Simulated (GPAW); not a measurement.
# 1T-BiTeBr monolayer: simulated STM images

Wanted: filled- and empty-state images of 1T-BiTeBr monolayer, with its work function.

Calculated with GPAW 26.7.0; GPAW, PAW setups; layer in a repeated cell with vacuum, relaxation of atoms and in-plane cell, in the first sound run; inputs show where later runs differ.

### Step 1. The starting structure

The cell holds 3 atoms: 1 Br, 1 Bi and 1 Te. Cell: a = 4.296 Å, b = 4.296 Å, c = 21.111 Å, α = 90.0°, β = 90.0°, γ = 120.0°. Vacuum lies along c.

### Step 2. Relaxation

The atoms are relaxed first, since the surface dipole, and with it the work function, follows the positions of the outer layers.

Contents of run.py:

```python
import json
import numpy as np
from ase import Atoms
from ase.filters import FrechetCellFilter
from ase.optimize import BFGS
from gpaw import GPAW, PW

slab = Atoms(
    ['Br', 'Bi', 'Te'],
    positions=[
        [2.14825, 1.24029, 9.00000],
        [0.00000, 0.00000, 10.46413],
        [-0.00000, 2.48059, 12.11082]],
    cell=[[4.2965, 0.0, 0.0], [-2.14825, 3.72088, 0.0], [0.0, 0.0, 21.1108]],
    pbc=[True, True, True])

slab.calc = GPAW(mode=PW(600), xc='PBE', kpts={'size': (9, 9, 1), 'gamma': True},
                 occupations={'name': 'fermi-dirac', 'width': 0.05}, nbands='160%',
                 convergence={'density': 1e-05}, maxiter=200,
                 symmetry={'tolerance': 1e-3}, txt='slab.txt')
result = {}
# The in-plane cell is free; stress needs a cell that repeats along all three vectors
path = []
opt = BFGS(FrechetCellFilter(slab, mask=[1, 1, 0, 0, 0, 1]), maxstep=0.2)
opt.attach(lambda: path.append((slab.get_potential_energy(), slab.positions.tolist(), slab.get_forces().tolist())))
result['relaxed'] = bool(opt.run(fmax=0.02, steps=45))
result['path'] = path
result['cell'] = slab.cell.tolist()
print('in-plane lattice', slab.cell.cellpar().round(4)[[0, 1, 5]])
energy = slab.get_potential_energy()
fermi = slab.calc.get_fermi_level()
v = slab.calc.get_electrostatic_potential().mean((0, 1)) - fermi
n = slab.calc.get_pseudo_density().mean((0, 1))
L = slab.cell[2, 2]
z = np.arange(len(v)) * L / len(v)
low, high = slab.positions[:, 2].min(), slab.positions[:, 2].max()
below, above = np.interp([low - 6.8, high + 6.8], z, v)
slopes = [np.interp(x, z, np.gradient(v, z)) for x in (low - 6.8, high + 6.8)]
eps = np.array([[slab.calc.get_eigenvalues(k, s) for k in range(len(slab.calc.get_ibz_k_points()))]
                for s in range(slab.calc.get_number_of_spins())]) - fermi
top, bottom = eps[eps < 0].max(), eps[eps > 0].min()
dipole = slab.get_dipole_moment()[2]
print(f'energy {energy:.4f} eV, Fermi level {fermi:.4f} eV, dipole {dipole:.5f} e A')
print(f'potential 6.8 A off the faces, from the Fermi level: lower {below:.4f} eV, upper {above:.4f} eV')
print(f'slope of the potential there: lower {slopes[0]:.5f}, upper {slopes[1]:.5f} eV/A')
print(f'nearest levels on the mesh: {top:.4f} and {bottom:.4f} eV')
print('magnetic moment', round(slab.get_magnetic_moment(), 3))
result.update(energy=energy, fermi=fermi, dipole=dipole, below=below, above=above, slopes=slopes, edges=[top, bottom],
              z=z.tolist(), v=v.tolist(), n=n.tolist(), positions=slab.positions.tolist(),
              forces=slab.get_forces(apply_constraint=False).tolist(), moments=slab.get_magnetic_moments().tolist())
json.dump(result, open('result.json', 'w'))
```

Command:

```console
> OMP_NUM_THREADS=1 OPENBLAS_NUM_THREADS=1 python run.py
```

The log of the run:

```text
Step          Energy          fmax
BFGS:    0      -10.609237        1.689576
BFGS:    1      -10.713045        1.416391
BFGS:    2      -10.939138        0.426037
BFGS:    3      -10.949584        0.248750
BFGS:    4      -10.953119        0.228282
BFGS:    5      -10.958823        0.260818
BFGS:    6      -10.966675        0.232971
BFGS:    7      -10.973675        0.280200
BFGS:    8      -10.978623        0.287285
BFGS:    9      -10.981727        0.196796
BFGS:   10      -10.983525        0.114405
BFGS:   11      -10.984457        0.029764
BFGS:   12      -10.984623        0.006834
in-plane lattice [  4.3408   4.3408 120.    ]
energy -10.9846 eV, Fermi level -2.4360 eV, dipole 0.09517 e A
potential 6.8 A off the faces, from the Fermi level: lower 5.4164 eV, upper 5.2187 eV
slope of the potential there: lower 0.05020, upper 0.05012 eV/A
nearest levels on the mesh: -0.8527 and 0.7403 eV
magnetic moment 0.0
```

It took 8.2 min on 1 thread of Intel Xeon Platinum 8488C (Sapphire Rapids), shared host; peak memory 0.49 GiB.

Numbers from this step:

```yaml
dipole_along_the_normal: 0.09517 e·Å
levels_nearest_the_fermi_level_on_the_mesh: -0.8527, 0.7403 eV from the Fermi level
```

Table of electrostatic potential energy of an electron (without an applied field's), less the Fermi level, planar mean by z:

z (Å), electrostatic potential energy of an electron (without an applied field's), less the Fermi level, planar mean (eV) and a bar from the least value:
```
        0        5.3 #############################
        1        5.4 ##############################
        2        5.4 ##############################
        3        5.5 ##############################
        4        5.5 ##############################
        5        5.6 ##############################
        6        5.6 ##############################
        7        5.5 ##############################
        8        2.3 #######################
        9       -5.8 #######
       10       -5.2 #########
       11       -7.7 ####
       12       -9.6 
       13       -0.9 #################
       14        4.6 ############################
       15        5.0 #############################
       16        5.1 #############################
       17        5.1 #############################
       18        5.2 #############################
       19        5.2 #############################
       20        5.3 #############################
       21        5.3 #############################
```

The pseudo valence density, planar mean by z:

```csv
z (Å),"pseudo valence density, planar mean (e/Å³)"
5.5,7.6e-5
6.0,3.5e-4
6.5,0.00167
7.0,0.00830
7.5,0.0408
8.0,0.158
8.5,0.247
9.0,0.268
9.5,0.234
10.0,0.325
10.5,0.868
11.0,0.441
11.5,0.266
12.0,0.190
12.5,0.125
13.0,0.176
13.5,0.0631
14.0,0.0168
14.5,0.00413
15.0,1.0e-3
15.5,2.4e-4
16.0,5.8e-5
```

The relaxation lowered the energy of the cell by 0.375 eV (energies extrapolated to zero smearing; the optimiser's log prints free energies). The largest force left on a free atom is 0.0068 eV/Å.

### Step 3. Plane waves, PBE

With the geometry fixed, the planar mean of the potential gives the vacuum level on each side.

This step: GPAW, PAW setups; slab in vacuum (GPAW 26.7.0).

The cell differs from the one that the last finished run ended in (c 21.111 → 21.568 Å).

Contents of run.py:

```python
import json
import numpy as np
from ase import Atoms
from ase.dft.stm import STM
from gpaw import GPAW, PW

slab = Atoms(
    ['Br', 'Bi', 'Te'],
    positions=[
        [2.17039, 1.25307, 9.00000],
        [-0.00000, 0.00000, 10.81917],
        [-0.00000, 2.50616, 12.56767]],
    cell=[[4.34079, 0.0, 0.0], [-2.17039, 3.75923, 0.0], [0.0, 0.0, 21.5677]],
    pbc=[True, True, False])

slab.calc = GPAW(mode=PW(400), xc='PBE', kpts={'size': (9, 9, 1), 'gamma': True},
                 occupations={'name': 'fermi-dirac', 'width': 0.05}, nbands='160%',
                 convergence={'density': 1e-05}, maxiter=200,
                 poissonsolver={'dipolelayer': 'xy'},
                 symmetry={'tolerance': 1e-3}, txt='slab.txt')
result = {}
energy = slab.get_potential_energy()
fermi = slab.calc.get_fermi_level()
v = slab.calc.get_electrostatic_potential().mean((0, 1)) - fermi
n = slab.calc.get_pseudo_density().mean((0, 1))
L = slab.cell[2, 2]
z = np.arange(len(v)) * L / len(v)
low, high = slab.positions[:, 2].min(), slab.positions[:, 2].max()
below, above = np.interp([low - 6.8, high + 6.8], z, v)
slopes = [np.interp(x, z, np.gradient(v, z)) for x in (low - 6.8, high + 6.8)]
eps = np.array([[slab.calc.get_eigenvalues(k, s) for k in range(len(slab.calc.get_ibz_k_points()))]
                for s in range(slab.calc.get_number_of_spins())]) - fermi
top, bottom = eps[eps < 0].max(), eps[eps > 0].min()
dipole = slab.get_dipole_moment()[2]
print(f'energy {energy:.4f} eV, Fermi level {fermi:.4f} eV, dipole {dipole:.5f} e A')
print(f'potential 6.8 A off the faces, from the Fermi level: lower {below:.4f} eV, upper {above:.4f} eV')
print(f'slope of the potential there: lower {slopes[0]:.5f}, upper {slopes[1]:.5f} eV/A')
print(f'nearest levels on the mesh: {top:.4f} and {bottom:.4f} eV')
print('magnetic moment', round(slab.get_magnetic_moment(), 3))
result.update(energy=energy, fermi=fermi, dipole=dipole, below=below, above=above, slopes=slopes, edges=[top, bottom],
              z=z.tolist(), v=v.tolist(), n=n.tolist(), positions=slab.positions.tolist(),
              forces=slab.get_forces(apply_constraint=False).tolist(), moments=slab.get_magnetic_moments().tolist())

# Images need the states of the whole zone, up to time reversal
slab.calc = slab.calc.fixed_density(symmetry={'point_group': False}, txt='states.txt', nbands='220%',
                                    convergence={'bands': 'CBM+0.8'})
stm = STM(slab)
result['stm'] = []
for bias in [-0.5, 0.5]:
    height = high + 4.0
    current = stm.get_averaged_current(bias, height)
    x, y, h = stm.scan(bias, current)
    i, f = divmod(height / L * stm.ldos.shape[2], 1)
    I = abs((1 - f) * stm.ldos[:, :, int(i)] + f * stm.ldos[:, :, int(i) + 1])
    print(f'bias {bias} V: mean current at 4.0 A {current:.4e}, corrugation {np.ptp(h):.4f} A')
    result['stm'].append(dict(bias=bias, current=current, h=(h - high).tolist(), I=I.tolist()))
json.dump(result, open('result.json', 'w'))
```

The log of the run:

```text
energy -10.9267 eV, Fermi level -2.5053 eV, dipole 0.07020 e A
potential 6.8 A off the faces, from the Fermi level: lower 5.7195 eV, upper 4.9385 eV
slope of the potential there: lower 0.00001, upper -0.00001 eV/A
nearest levels on the mesh: -0.8543 and 0.7418 eV
magnetic moment 0.0
bias -0.5 V: mean current at 4.0 A 0.0000e+00, corrugation 0.0000 A
bias 0.5 V: mean current at 4.0 A 0.0000e+00, corrugation 0.0000 A
```

Elapsed: 91 s, on 1 thread; peak memory 0.48 GiB.

Numbers from this step:

| Quantity | Value |
| --- | --- |
| dipole along the normal | 0.07020 e·Å |
| levels nearest the Fermi level on the mesh | -0.8543, 0.7418 eV from the Fermi level |
| upper work function | 4.938 eV |
| lower work function | 5.719 eV |
| upper ionisation energy | 5.793 eV |

The electrostatic potential energy of an electron (without an applied field's), less the Fermi level, planar mean by z:

z (Å), electrostatic potential energy of an electron (without an applied field's), less the Fermi level, planar mean (eV) and a bar from the least value:
```
        0        5.3 #############################
        1        5.7 ##############################
        2        5.7 ##############################
        3        5.7 ##############################
        4        5.7 ##############################
        5        5.7 ##############################
        6        5.7 ##############################
        7        5.7 ##############################
        8        4.2 ############################
        9       -7.8 #######
       10       -1.7 ##################
       11      -12.1 
       12       -5.3 ############
       13       -5.8 ###########
       14        4.1 ###########################
       15        4.9 #############################
       16        4.9 #############################
       17        4.9 #############################
       18        4.9 #############################
       19        4.9 #############################
       20        4.9 #############################
       21        4.9 #############################
```

Pseudo valence density, planar mean against z:

z (Å), pseudo valence density, planar mean (e/Å³) and a bar:
```
        5      0.000 
        6      0.000 
        7      0.004 
        8      0.080 ###
        9      0.242 #########
       10      0.237 #########
       11      0.781 ##############################
       12      0.258 ##########
       13      0.190 #######
       14      0.035 #
       15      0.002 
       16      0.000 
       17      0.000
```

The layer is gapped, so the Fermi level lies somewhere inside the gap, set by smearing and numerics, and these work functions are no property of the material; the band edges below the vacuum level are. The potential is flat to 1.5e-5 eV/Å where it is read, so the vacuum is wide enough. At -0.5 and 0.5 V the search found no usable constant-current contour near the set height, since the window lies inside the gap and carries no current, so the printed corrugation is no image; it is left out.

### Step 4. What came out

```json
{"work function, upper and lower face (Fermi level placed in the gap by the smearing)": "4.938 and 5.719 eV", "ionisation energy from the upper face (highest filled level on the mesh)": "5.79 eV", "electron affinity from the upper face (lowest empty Kohn-Sham level on the mesh)": "4.20 eV", "dipole along the normal": "0.0702 e Å"}
```

**Reading.** With plane waves and PBE the ionisation energy from the upper face is 5.79 eV and the Kohn-Sham electron affinity 4.20 eV. The two faces differ by 0.78 eV, the step that the slab's dipole makes (e p/(ε0 A) gives 0.78 eV), so the dipole layer is needed. The levels nearest the Fermi level on the mesh lie 1.60 eV apart, so the slab is gapped there: the smearing puts the Fermi level inside the gap, and from either face the ionisation energy is the work function plus 0.85 eV. Both are Kohn-Sham levels on the mesh, and semilocal gaps are too small, so the affinity tends to come out too large and the ionisation energy too small. With elements this heavy, spin-orbit coupling can move band edges by tenths of an eV. The relaxation of atoms and cell ran in a fully periodic cell without the dipole layer, so the atoms of this polar layer felt a small spurious field. The layer's cell and atoms come from the relaxation; spin-orbit coupling and temperature are left out.

[Logs are printed without paths, hosts, clocks, repeated set-up lines and the standing remarks that a program may print on its own settings, such as how far it seeks lower states.]

[Hosts, paths, dates, database ids (printed as entryN), source tags and the programs' standing remarks are cut or masked in the printed files.]
